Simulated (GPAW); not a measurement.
## Ru chain with two Au atoms in line: current against bias, fitted and tested on a withheld row

System: Ru chain with two Au atoms in line, 16 Ru and 2 Au in the cell. Cell as run: a = 9.000, b = 9.000, c = 41.139 Å, angles 90.0, 90.0, 90.0°, 18 atoms. From the study “Geometry or basis: what sets the conductance of a Ru chain with two Au atoms in line”.

Method: GPAW LCAO, PAW setups; relaxation of the junction within the symmetry of its start, lead ends held; GPAW LCAO, PAW setups; Landauer transmission from Green's functions with principal layers (ASE), zero bias (GPAW 26.7.0). Settings shared by all rows: DZP basis, PBE, grid spacing 0.2 Å, smearing width 0.1 eV, energies (-2, 2, 0.025) eV, broadening 0.0001 eV, 1×1×2 SCF mesh, 10 k-points along the leads, period 11.25 Å, temperature 300 K. The leads kept an estimated spacing and the cell its length, so the junction may be under some tension or compression. The geometry comes from the orbital basis, which tends to overbind, and kept the symmetry of the start, so a structure of lower symmetry may lie lower. The run had no spin polarisation, so a magnetic state, which chains and small molecules with open shells often have, wasn't tested. Spin-orbit coupling is left out, which matters for the heavy atoms here. The currents use the zero-bias T(E) throughout, which holds only while the bias is small against the distance to the nearest feature.

Current through one cell, from the zero-bias transmission. not self-consistent under bias; the bias window is split evenly.

The table, with one value held back:

| bias (V) | current (μA) |
| --- | --- |
| 0.1 | 7.3 |
| 0.2 | 14.6 |
| 0.5 | 36.5 |
| 1 | ? |
| 1.5 | 108.4 |
| 2 | 144.0 |

Q: What current should the row at bias = 1 V hold? Fit a suitable law to the other rows.

**Law.** With a transmission fixed at zero bias and a window split evenly, the current is odd in the bias: the first term is the conductance and the next ones follow the change of the transmission across the window. In symbols, I = c1 V + c3 V³ + c5 V⁵, with current in μA.

**Fit.** Least squares on 5 rows gives c1 = 73.1, c3 = -0.49262 and c5 = 0.05439.

| bias (V) | computed | fit | computed − fit |
| --- | --- | --- | --- |
| 0.1 | 7.3 | 7.31 | -0.01 |
| 0.2 | 14.6 | 14.62 | -0.02 |
| 0.5 | 36.5 | 36.49 | 0.01 |
| 1.5 | 108.4 | 108.40 | 0.00 |
| 2 | 144.0 | 144.00 | 0.00 |

In this fit the linear term is a conductance of 0.943 G₀ (G₀ = 77.48 μS).

**Prediction.** At bias = 1 V the law predicts 72.66 μA. The computed value is 72.7 μA, within one unit of its last digit of the prediction. The row lies between fitted rows, so this is an interpolation. The miss is of the size of the rounding of the printed values.

The run (GPAW, transmission, PBE, LCAO, Ru8Au, 18 atoms, k-mesh 1×1×2, basis dzp, transverse mesh 1×1) took 5.9 min on 1 thread of Arm Neoverse V1, shared host.

[Hosts, paths, dates, database ids (printed as entryN), source tags and the programs' standing remarks are cut or masked in the printed files.]
